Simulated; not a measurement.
Records of electronic-structure calculations.

```xyz
5
Lattice="4.800 0.000 0.000 0.000 4.800 0.000 0.000 0.000 4.800" Properties=species:S:1:pos:R:3 pbc="T T T" subject="Sc3PPt, from a guessed structure to a relaxed one" method="DFT, PBE, plane-wave PAW, files of the set soft_1, scalar-relativistic, no spin, cell and ions relaxed at zero pressure; PAW set soft_1" program="unnamed code" settings="cutoff 420 eV, 6×6×6 k-mesh, Fermi-Dirac occupations, smearing width 0.05 eV, PAW set soft 1" cost="1 run, 6.6 s in all on 4 threads of Intel Xeon Platinum 8488C (Sapphire Rapids), shared host (the runs of this entry)" notes="Spin-orbit coupling is left out, which can matter for elements this heavy. The runs have no spin, and magnetism wasn’t tested." space_group_relaxed="Pm-3m" conventional_cell="a = 4.800, b = 4.800, c = 4.800 Å; α = 90.0°, β = 90.0°, γ = 90.0°" volume_per_atom="22.11 Å³ (guess 17.72)"
Pt    0.000    0.000    0.000
Sc    0.000    2.400    2.400
Sc    2.400    0.000    2.400
Sc    2.400    2.400    0.000
P     2.400    2.400    2.400
```

[Logs are printed without paths, hosts, clocks, repeated set-up lines and the standing remarks that a program may print on its own settings, such as how far it seeks lower states.]

[Hosts, paths, dates, database ids (printed as entryN), source tags and the programs' standing remarks are cut or masked in the printed files.]
